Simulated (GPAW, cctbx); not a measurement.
## SnTe under hydrostatic strain (PBE): the mean inner potential

Strain changes the phase that electron holography measures. Question: does V₀ of SnTe scale with the atom density n, as it must for free atoms?

SnTe (Fm-3m, 8 atoms in the cube) is run at 7 fixed lattice constants; settings at the smallest: PBE, 600 eV, 6×6×6 k-points, Fermi–Dirac width 0.02 eV. All densities: GPAW, PBE, all-electron density rebuilt from PAW, static atoms, no spin–orbit coupling; “free” means superposed spherical PBE atoms. V₀ of the crystal comes from an unrelaxed slab of 16 atoms, normal [001] (PBE, 500 eV, 3×3×1 k-points, Fermi–Dirac width 0.02 eV).

```
 a (Å)  n (atoms per 100 Å³)  V₀ free (V)  V₀ crystal (V)
6.1536                 3.433        17.95           17.02
6.2497                 3.277        17.13           16.21
6.3331                 3.149        16.46           15.58
6.4100                 3.037        15.88           15.02
6.4933                 2.922        15.27           14.44
6.6664                 2.700        14.12           13.34
```

**Problem.** Fit V₀ of the crystal against n and predict it at a = 6.5767 Å.

Take x = n − 3. Least squares by hand for V₀ = A + B·x, n = 6: Σx = 0.5180, Σy = 91.610, Σx² = 0.38387, Σxy = 9.609. B = (nΣxy − ΣxΣy)/(nΣx² − (Σx)²) = 5.012, A = (Σy − BΣx)/n = 14.836. Residuals: +0.01, -0.01, 0.00, 0.00, 0.00, +0.01 V.

At x = -0.188 the line gives 13.89 V.

The withheld run gives 13.90 V: the line misses by 0.00 V, on a range of 3.68 V across the series. Its full row: a (Å) 6.5767, n (atoms per 100 Å³) 2.812, V₀ free (V) 14.70, V₀ crystal (V) 13.90.

Free atoms give V₀ ∝ n exactly (5.227 V per unit of n). The crystal follows n^1.01, close to proportion. Bonding and surfaces lower V₀ by 5 % at the largest cell and 5 % at the smallest. The slab's surface dipoles are part of these values.

Wall times in the study that this comes from, which may hold more runs than are used here (SnTe), on shared hosts:

| program | run | level | atoms | k-mesh | cutoff | hardware | runs | wall time |
| --- | --- | --- | --- | --- | --- | --- | --- | --- |
| GPAW | SCF and density | PBE | 2 | 6×6×6 | 600 eV | 4 MPI ranks of Arm Neoverse N1 | 7 | 8.7 to 24 s each |
| cctbx | structure factors | – | – | – | – | 1 thread of Arm Neoverse N1 | 7 | 0.43 to 0.89 s each |
| GPAW | slab of the crystal | PBE | – | 3×3×1 | 500 eV | 4 MPI ranks of Arm Neoverse N1 | 7 | 93 s to 2.9 min each |

Each time is that of one step. Some steps read the files of earlier runs, which need not all be listed here.

[Logs are printed without paths, hosts, clocks, repeated set-up lines and the standing remarks that a program may print on its own settings, such as how far it seeks lower states.]
